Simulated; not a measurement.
## The 1T-SbSeBr monolayer under a gate

How does the 1T-SbSeBr monolayer take up charge from its gate?

Program: an electronic-structure code. Level of theory: plane-wave DFT, PBE-D3(BJ), built-in PAW, in the first sound run; inputs show where later runs differ. Results are calculated unless marked as measured.

### 1. Starting point

The cell holds 3 atoms: 1 Br, 1 Sb and 1 Se. Cell: a = 4.120 Å, b = 4.120 Å, c = 36.807 Å, α = 90.0°, β = 90.0°, γ = 120.0°. Vacuum lies along c.

### 2. Relaxing the slab

The starting cell is a guess, so the in-plane lattice and the atoms are relaxed first, with the slab cut off from its images along the normal.

The input, input.yaml:

```yaml
crystal:
  lattice:
    - [4.12, 0.0, 0.0]
    - [-2.06, 3.5680246636, 0.0]
    - [0.0, 0.0, 36.8069006322]
  atoms:
    - { symbol: Br, position: [0.6666666667, 0.3333333333, 0.4605114723] }
    - { symbol: Sb, position: [0.0, 0.0, 0.5016276578] }
    - { symbol: Se, position: [0.3333333333, 0.6666666667, 0.5394885277] }
  periodic: [true, true, false]
kpoints:
  mp_grid: { grid: [12, 12, 1] }
hamiltonian:
  xc: pbe
  dispersion: d3bj
scf:
  occupations: { method: fermi_dirac, width: 0.05 }
  convergence: { dr2_threshold: 1.0e-09 }
relax:
  f_tol: 0.004
  max_steps: 90
  cell: {}
output:
  write_potential: true
  write_density: true
  volumetric_format: npy
```

Run with:

```
dft run input.yaml --threads 4 --pin off --max-ram 12288MiB --backend cpu --events-out ev --progress --plain --runs-dir out
```

Numbers of over 12 decimals in the logs are rounded to 6 here.

What it wrote:

```text
Warning: relax.cell: scf.convergence.dr2_threshold = 1e-9 eV is looser than the 1.80084909444e-10 eV advised for a relaxation that steers and ends on the stress (1e-10 eV for each atom of the cell: 3, times the square of relax.cell.stress_2d_tol = 0.05 N/m over 12.9 Å (the atoms' height at the walk's start and 5 Å past either face), 3.874e-2 GPa, over a crystal's default 0.05). What an SCF threshold leaves in a stress goes as its square root, and in the free energy as the threshold itself, and one threshold admits the most on a small cell: [figures from the program's tests cut] Set scf.convergence.dr2_threshold to 1.80084909444e-10 eV or tighter. [rest of the remark cut]
Engine: dft, aarch64-unknown-linux-gnu
Pseudopotentials: kind: paw
Pseudopotential: Br, paw, valence charge 7, recommended cutoff 420 eV (normal), Br.paw
Pseudopotential: Sb, paw, valence charge 15, recommended cutoff 420 eV (normal), Sb.paw
Pseudopotential: Se, paw, valence charge 16, recommended cutoff 420 eV (normal), Se.paw
Functional definition: PBE
  parameter kappa = 0.804
  parameter beta = 0.066725
  exchange = pbe_x(kappa = kappa, mu = beta*pi^2/3)
  correlation = pbe_c(beta = beta)
Crystal: 3 atoms, lattice volume = 541.071 Å³
Basis set: ecut = 420 eV, 10467 PW (Γ), exchange–correlation on 60×60×500 points (8 copies of the dense FFT grid, shifted against one another)
Bands: 23, of which v1, the nominal top of the filled ones, is band 19 counted from 1 (18 counted from 0)
Symmetry: 6 space group operations
Space group: P3m1 (ITA 156), of the structure as read, at distance tolerance 8.1e-5 Å
k-points: 19 of 144 (time reversal used)
Non-local potential: Br, projectors of the file, l = 0: 2, l = 1: 2, l = 2: 2
Non-local potential: Sb, projectors of the file, l = 0: 2, l = 1: 2, l = 2: 2, l = 3: 2
Non-local potential: Se, projectors of the file, l = 0: 2, l = 1: 2, l = 2: 3, l = 3: 1
PAW form: soft (Blöchl's): semilocal exchange-correlation on the pseudo side does not see the compensation charge
PAW one-centre angular grid: Br, 110 points (default); XC on 64 Gauss nodes
PAW one-centre angular grid: Sb, 590 points (default); XC on 64 Gauss nodes
PAW one-centre angular grid: Se, 590 points (default); XC on 64 Gauss nodes
Initial density: superposition of atomic densities (neutral atoms: chi_scale 0, normalization atom), corrected by the library's trained network
Initial wavefunctions: pseudopotential atomic-orbital guess
Functional: x = pbe(κ = 0.804, μ = 0.219515), c = pbe(β = 0.066725)
SCF iter   1: F=—  HF=-14738.400932 eV  |F-HF|=—  |Δ(HF+E_count)|=         —  Δρ=6.51e-4  dr2=4.29e-3  ethr=1.77e-3  ⟨swp⟩=16.4  Hψ=3465  notcnv=0
preconditioner: auto → Resta (q_TF=auto, 1.752 Å⁻¹)  ε∞=1.5  [insulator: Δε(μ)=0.602 eV  Ē_g=9.572 eV  σ=0.050 eV  W_gap=0.99  n_scr=20 (ndim 8)  ℏωp=6.8 eV  f_vac=0.817  D(μ)=0.00/eV (n_scr^D=0)  ε∞_Penn≈1.5  vacuum switching on, ρ_ref=6.6e-3 e/Å³]
SCF iter   2: F=—  HF=-14738.400791 eV  |F-HF|=—  |Δ(HF+E_count)|=   1.42e-4  Δρ=3.69e-4  dr2=1.49e-3  ethr=1.13e-5  ⟨swp⟩=4.0  Hψ=1317  notcnv=0
SCF iter   3: F=—  HF=-14738.401941 eV  |F-HF|=—  |Δ(HF+E_count)|=   1.15e-3  Δρ=3.77e-4  dr2=7.58e-3  ethr=3.93e-6  ⟨swp⟩=3.6  Hψ=909  notcnv=0  recentre
SCF iter   4: F=—  HF=-14738.401327 eV  |F-HF|=—  |Δ(HF+E_count)|=   6.15e-4  Δρ=1.22e-4  dr2=1.71e-4  ethr=3.93e-6  ⟨swp⟩=2.5  Hψ=598  notcnv=0
SCF iter   5: F=—  HF=-14738.401446 eV  |F-HF|=—  |Δ(HF+E_count)|=   1.20e-4  Δρ=3.56e-5  dr2=5.10e-6  ethr=4.50e-7  ⟨swp⟩=2.9  Hψ=706  notcnv=0
SCF iter   6: F=—  HF=-14738.401447 eV  |F-HF|=—  |Δ(HF+E_count)|=   6.73e-7  Δρ=1.37e-5  dr2=7.94e-7  ethr=1.34e-8  ⟨swp⟩=3.2  Hψ=843  notcnv=0
SCF iter   7: F=—  HF=-14738.401436 eV  |F-HF|=—  |Δ(HF+E_count)|=   1.12e-5  Δρ=2.03e-6  dr2=3.08e-8  ethr=2.09e-9  ⟨swp⟩=3.4  Hψ=958  notcnv=0
SCF iter   8: F=—  HF=-14738.401436 eV  |F-HF|=—  |Δ(HF+E_count)|=   9.25e-8  Δρ=5.68e-7  dr2=1.96e-9  ethr=8.10e-11  ⟨swp⟩=2.9  Hψ=854  notcnv=0
SCF iter   9: F=-14738.401436 eV  HF=-14738.401436 eV  |F-HF|=2.67e-9  |Δ(HF+E_count)|=   1.86e-8  Δρ=1.78e-7  dr2=1.44e-10  ethr=2.63e-12  ⟨swp⟩=11.6  Hψ=3136  notcnv=0
SCF 1 converged in 9 iterations: F = -14738.401436 eV  dr2 = 1.44e-10
  greatest PAW one-centre occupation: 1.000 electrons in one spin orbital (limit 2), on the Se atom at site 2 (counted from 0), in its partial waves of l = 2
relax step   1: F+E_penalty+E_count = -14738.40143586 eV  Δ(F+E_penalty+E_count) = +0.000e0 eV  max|allowed force component| = 1.700e0 eV/Å  Δτ_max = 0.0000 Å  P = +2.361 N/m  Ω = 541.071 Å³  fix = [c, alpha, beta]  reactions: c +0.000 N/m  (9 SCF iters, accepted)
Crystal: 3 atoms, lattice volume = 543.538 Å³
Basis set: ecut = 420 eV, 10515 PW (Γ), exchange–correlation on 60×60×500 points (8 copies of the dense FFT grid, shifted against one another)
Initial density: handed on by an earlier stage of this run
Initial wavefunctions: those handed on with the density
iter 1 solved again at ethr=6.36e-4 eV; its pass at ethr=3.10e-3 eV (dr2=2.42e-1 eV) is discarded
SCF iter   1: F=—  HF=-14738.738399 eV  |F-HF|=—  |Δ(HF+E_count)|=         —  Δρ=2.47e-3  dr2=2.69e-1  ethr=6.36e-4  ⟨swp⟩=1.9  Hψ=2774  notcnv=0
eigensolver tolerance schedule calibrated: the retry pair's looser diagonalisation under-reported the residual by θ = 0.10 (0.15/decade); ethr = c·dr2/N_el runs at the constant in force after the calibration composes with the one it found (an armed cap, an earlier calibration), c = 4.6e-2
preconditioner: auto → Resta (q_TF=auto, 1.751 Å⁻¹)  ε∞=1.5  [insulator: Δε(μ)=1.012 eV  Ē_g=9.181 eV  σ=0.050 eV  W_gap=1.00  n_scr=20 (ndim 8)  ℏωp=6.8 eV  f_vac=0.808  D(μ)=0.00/eV (n_scr^D=0)  ε∞_Penn≈1.5  vacuum switching on, ρ_ref=6.1e-3 e/Å³]
SCF iter   2: F=—  HF=-14738.856361 eV  |F-HF|=—  |Δ(HF+E_count)|=   1.18e-1  Δρ=5.54e-3  dr2=1.72e0  ethr=3.27e-4  ⟨swp⟩=6.3  Hψ=1418  notcnv=0  recentre
SCF iter   3: F=—  HF=-14738.709356 eV  |F-HF|=—  |Δ(HF+E_count)|=   1.47e-1  Δρ=1.26e-3  dr2=3.46e-2  ethr=3.27e-4  ⟨swp⟩=6.2  Hψ=1162  notcnv=0
SCF iter   4: F=—  HF=-14738.705254 eV  |F-HF|=—  |Δ(HF+E_count)|=   4.10e-3  Δρ=3.91e-4  dr2=7.87e-4  ethr=4.20e-5  ⟨swp⟩=3.1  Hψ=734  notcnv=0
SCF iter   5: F=—  HF=-14738.705311 eV  |F-HF|=—  |Δ(HF+E_count)|=   5.71e-5  Δρ=9.41e-5  dr2=5.62e-5  ethr=9.56e-7  ⟨swp⟩=3.7  Hψ=957  notcnv=0
SCF iter   6: F=—  HF=-14738.705304 eV  |F-HF|=—  |Δ(HF+E_count)|=   6.59e-6  Δρ=3.87e-5  dr2=6.06e-6  ethr=6.82e-8  ⟨swp⟩=3.6  Hψ=853  notcnv=0
SCF iter   7: F=—  HF=-14738.705296 eV  |F-HF|=—  |Δ(HF+E_count)|=   7.98e-6  Δρ=1.04e-5  dr2=6.86e-7  ethr=7.36e-9  ⟨swp⟩=2.7  Hψ=736  notcnv=0
[...]
SCF iter   8: F=—  HF=-14738.715205 eV  |F-HF|=—  |Δ(HF+E_count)|=   1.10e-5  Δρ=1.31e-6  dr2=1.15e-8  ethr=5.35e-10  ⟨swp⟩=3.0  Hψ=756  notcnv=0
SCF iter   9: F=-14738.715205 eV  HF=-14738.715205 eV  |F-HF|=9.17e-10  |Δ(HF+E_count)|=   1.57e-8  Δρ=3.64e-7  dr2=7.93e-10  ethr=2.63e-12  ⟨swp⟩=10.6  Hψ=3799  notcnv=0
SCF 3 converged in 9 iterations: F = -14738.715205 eV  dr2 = 7.93e-10
relax step   3: F+E_penalty+E_count = -14738.71520533 eV  Δ(F+E_penalty+E_count) = -9.909e-3 eV  max|allowed force component| = 2.766e-1 eV/Å  Δτ_max = 0.1173 Å  P = -1.644 N/m  Ω = 540.657 Å³  energy of the carried Pulay correction = +8.626e-6 eV  fix = [c, alpha, beta]  reactions: c -0.000 N/m  (9 SCF iters, accepted)
[...]
relax step   4: F+E_penalty+E_count = -14738.74405815 eV  Δ(F+E_penalty+E_count) = -2.885e-2 eV  max|allowed force component| = 7.551e-2 eV/Å  Δτ_max = 0.0271 Å  P = -0.775 N/m  Ω = 529.828 Å³  energy of the carried Pulay correction = +2.365e-4 eV  fix = [c, alpha, beta]  reactions: c -0.000 N/m  (9 SCF iters, accepted)
[...]
relax step   5: F+E_penalty+E_count = -14738.75392047 eV  Δ(F+E_penalty+E_count) = -9.862e-3 eV  max|allowed force component| = 5.775e-2 eV/Å  Δτ_max = 0.0125 Å  P = -0.040 N/m  Ω = 516.352 Å³  energy of the carried Pulay correction = +5.267e-4 eV  fix = [c, alpha, beta]  reactions: c -0.000 N/m  (8 SCF iters, accepted)
[...]
relax step   6: F+E_penalty+E_count = -14738.75469824 eV  Δ(F+E_penalty+E_count) = -7.778e-4 eV  max|allowed force component| = 9.766e-3 eV/Å  Δτ_max = 0.0128 Å  P = +0.015 N/m  Ω = 513.474 Å³  energy of the carried Pulay correction = +5.896e-4 eV  fix = [c, alpha, beta]  reactions: c +0.000 N/m  (7 SCF iters, accepted)
[...]
relax step   7: F+E_penalty+E_count = -14738.75471194 eV  Δ(F+E_penalty+E_count) = -1.369e-5 eV  max|allowed force component| = 6.538e-3 eV/Å  Δτ_max = 0.0025 Å  P = -0.012 N/m  Ω = 513.378 Å³  energy of the carried Pulay correction = +5.917e-4 eV  fix = [c, alpha, beta]  reactions: c -0.000 N/m  (7 SCF iters, accepted)
[...]
relax step   8: F+E_penalty+E_count = -14738.75471625 eV  Δ(F+E_penalty+E_count) = -4.315e-6 eV  max|allowed force component| = 3.723e-5 eV/Å  Δτ_max = 0.0007 Å  P = -0.000 N/m  Ω = 513.348 Å³  energy of the carried Pulay correction = +5.924e-4 eV  fix = [c, alpha, beta]  reactions: c -0.000 N/m  (6 SCF iters, accepted)
Basis set: ecut = 420 eV, 10083 PW (Γ), exchange–correlation on 54×54×500 points (8 copies of the dense FFT grid, shifted against one another)
Initial wavefunctions: pseudopotential atomic-orbital guess (no wavefunctions were taken with the density)
iter 1 solved again at ethr=1.52e-6 eV; its pass at ethr=3.10e-3 eV (dr2=5.76e-4 eV) is discarded
SCF iter   1: F=—  HF=-14738.754128 eV  |F-HF|=—  |Δ(HF+E_count)|=         —  Δρ=1.59e-5  dr2=1.68e-7  ethr=1.52e-6  ⟨swp⟩=5.6  Hψ=5038  notcnv=0
eigensolver tolerance schedule: the retry pair's looser diagonalisation over-reported the residual by 3420.45 of it (diagonalisation noise at an unbounded share of the residual, at the tolerance the schedule requests for it); recorded, not acted on — ethr = c·dr2/N_el stays at c = 1.0e-1
SCF iter   2: F=—  HF=-14738.754139 eV  |F-HF|=—  |Δ(HF+E_count)|=   1.19e-5  Δρ=8.39e-6  dr2=7.11e-8  ethr=4.43e-10  ⟨swp⟩=4.5  Hψ=1293  notcnv=0
SCF iter   3: F=—  HF=-14738.754140 eV  |F-HF|=—  |Δ(HF+E_count)|=   1.73e-7  Δρ=2.86e-6  dr2=6.42e-8  ethr=1.87e-10  ⟨swp⟩=2.7  Hψ=741  notcnv=0
SCF iter   4: F=—  HF=-14738.754140 eV  |F-HF|=—  |Δ(HF+E_count)|=   9.83e-9  Δρ=1.47e-6  dr2=7.17e-8  ethr=1.69e-10  ⟨swp⟩=2.8  Hψ=606  notcnv=0
SCF iter   5: F=-14738.754140 eV  HF=-14738.754140 eV  |F-HF|=1.98e-9  |Δ(HF+E_count)|=   3.86e-9  Δρ=8.08e-7  dr2=7.08e-10  ethr=2.63e-12  ⟨swp⟩=16.2  Hψ=4325  notcnv=0
SCF 9 converged in 5 iterations: F = -14738.754140 eV  dr2 = 7.08e-10
relax step   9: F+E_penalty+E_count = -14738.75413966 eV  Δ(F+E_penalty+E_count) = +5.766e-4 eV  max|allowed force component| = 1.261e-4 eV/Å  Δτ_max = 0.0000 Å  P = -0.000 N/m  Ω = 513.348 Å³  fix = [c, alpha, beta]  reactions: c -0.000 N/m  stress off target by 1.32e-4 N/m on what of the cell is left free  SCF on the basis re-selected at this cell (its energy is not comparable with the rows above)  (5 SCF iters)
basis re-selected at this cell: Δ(F+E_penalty+E_count) = +5.766e-4 eV, ΔP = +0.000 N/m vs the last step (what re-selecting the basis moved, of the pressure what is left beyond the Pulay correction that the steps carried, after the strain that the cell walked since its last selection, with what the two solves' SCF thresholds leave and, on support functions, any second-order correction that the steps lacked; it is no measure of the basis error at this ecutwfc). The dense FFT grid was sized anew with the basis: this SCF ran on 27×27×250 points, the steps before it on 30×30×250, so part of this shift can come from that change (see relax.cell in the input reference). [rest of the remark cut]
WARN: The output density's exchange-correlation potential varies sharply where the density is thin. Do not read a vacuum level from v_tot or v_xc, or from such a field of the output density. On a cell that repeats whose density bears no net charge and no dipole along the vacuum's axis use v_es (v_loc + v_h of the components); under efield.dipole_correction with no amplitude use v_es + v_field, which holds any externa [...]
SCF converged after 5 iterations
Free energy (F): -14738.754140 eV
Harris-Foulkes:  -14738.754140 eV  (|F-HF|=1.98e-9)
Internal energy: -14738.754139 eV  (E = F + TS)
E sigma→0 (E₀):  -14738.754140 eV
Entropy (-TS):   -0.000000 eV (-0.000 meV/atom)
Fermi energy:    -5.197321 eV
--- Per-component energies (eV) ---
  E_band       = -1082.948128
  E_kinetic    = 456.219271
  E_local      = -76175.425863  (includes V_loc(G=0)·N_el)
  E_nonlocal   = -164.696416
  E_hartree    = 37690.112241
  E_xc         = -506.082738
  E_vxc        = -296.360247  (∫ρ·V_xc dr)
  E_paw        = -8731.009213  (= ΣΔE_a)
  E_vpaw       = -282.908340  (= ΣTr[D̂ρ^β])
  E_aug_tail   = -0.000598  (compensation charges beyond the density's cutoff)
  E_ewald      = 32692.850011
  E_disp       = -0.720837  (pairwise vdW)
  E_smearing   = -0.000000  (= −TS)
  E_closure    = -0.000000  (closes the sum)
  Σ components = -14738.754140   (vs F -14738.754140, Δ=0.00e0)
--- Forces (eV/Å), atoms counted from 1 ---
  atom   1  Br    -0.00000000     0.00000000     0.00000470
  atom   2  Sb     0.00000000     0.00000000    -0.00012539
  atom   3  Se     0.00000000    -0.00000000     0.00012288
  max |Σ_I F_I| component: 2.19e-6 eV/Å
--- 2D stress c σ (N/m, compression-positive) ---
       -0.000132      -0.000000      -0.000000
       -0.000000      -0.000132      -0.000000
       -0.000000      -0.000000      -0.000000
  P = ½ c Tr σ = -0.0001 N/m
--- Band table (eV; the first three rows and the last of 19) ---
  k-point 0: bands = [... 15 lower, -7.5608, -7.0690, -7.0690, -6.3616, -4.6237, -3.4983, -3.4983, -0.6952]
  k-point 1: bands = [... 15 lower, -7.6968, -7.3870, -7.0663, -6.0810, -4.3006, -3.5362, -3.3846, -0.5983]
  k-point 2: bands = [... 15 lower, -7.9944, -7.6983, -7.1045, -5.9293, -4.0223, -3.1519, -3.1192, -0.3862]
  k-point 18: bands = [... 15 lower, -9.6316, -7.8625, -7.6385, -6.3675, -3.0373, -2.5731, -1.9356, 1.4608]
  the weakly bound empty levels are not read free of the cell's end (no_gap_told)
--- Relaxed structure (8 steps of the walk, 8 accepted, 1 SCFs on fresh bases) ---
  F+E_penalty+E_count = -14738.75413966 eV   max|allowed force component| = 1.261e-4 eV/Å   (the final SCF, on the basis selected at the relaxed cell)
  cell:  # Å, volume = 513.3484 Å³
    - [4.013065, 0, 0]
    - [-2.006532, 3.475416, 0]
    - [0, 0, 36.8069006322]
  atoms:
    - { symbol: Br, position: [0.666667, 0.333333, 0.452026] }
    - { symbol: Sb, position: [2.7395646463282834e-18, 0, 0.503699] }
    - { symbol: Se, position: [0.333333, 0.666667, 0.545903] }
```

The job ended after 42 s (4 threads of Arm Neoverse V2, shared host; peak memory 0.86 GiB).

The steps of the relaxation:

| step | energy less that of the first step (eV) | largest force component (eV/Å) | volume (Å³) |
| --- | --- | --- | --- |
| 1 | 0.0000 | 1.6997 | 541.07 |
| 2 | -0.3039 | 0.3672 | 543.54 |
| 3 | -0.3138 | 0.2766 | 540.66 |
| 4 | -0.3426 | 0.0755 | 529.83 |
| 5 | -0.3525 | 0.0578 | 516.35 |
| 6 | -0.3533 | 0.0098 | 513.47 |
| 7 | -0.3533 | 0.0065 | 513.38 |
| 8 | -0.3533 | 0.0000 | 513.35 |
| 9* | -0.3527 | 0.0001 | 513.35 |

Relaxation steps marked * repeat the geometry before them on a plane-wave basis chosen anew for their cell, so energy and pressure can jump there.

Forces are held to the 6 operations that the run works with; a distortion that breaks them can't arise in this run.

| cell as run | before | after | change |
| --- | --- | --- | --- |
| a (Å) | 4.120 | 4.013 | -2.6 % |
| b (Å) | 4.120 | 4.013 | -2.6 % |

The atoms that moved most (Å, along periodic axes as changes of fractional coordinates times the final cell, across vacuum about the mean position):

| atom | dx | dy | dz | length |
| --- | --- | --- | --- | --- |
| Br1 | 0.000 | 0.000 | -0.312 | 0.312 |
| Se3 | 0.000 | 0.000 | 0.236 | 0.236 |
| Sb2 | 0.000 | 0.000 | 0.076 | 0.076 |

Final coordinates:

```
Br Sb Se
1.0
     4.01306    0.00000    0.00000
    -2.00653    3.47542    0.00000
     0.00000    0.00000   36.80690
Br Sb Se
1 1 1
Direct
  0.66667 0.33333 0.45203
  0.00000 0.00000 0.50370
  0.33333 0.66667 0.54590
```

The lattice constant a goes from 4.120 to 4.013 Å.

(Continued in part 2 of 4.)

[Logs are printed without paths, hosts, clocks, repeated set-up lines and the standing remarks that a program may print on its own settings, such as how far it seeks lower states.]

[Hosts, paths, dates, database ids (printed as entryN), source tags and the programs' standing remarks are cut or masked in the printed files.]

[Maps of the electrostatic potential energy from the program leave out the sawtooth potential of an applied field or a dipole correction, so their vacuum need not be flat; planar profiles and work functions include it.]
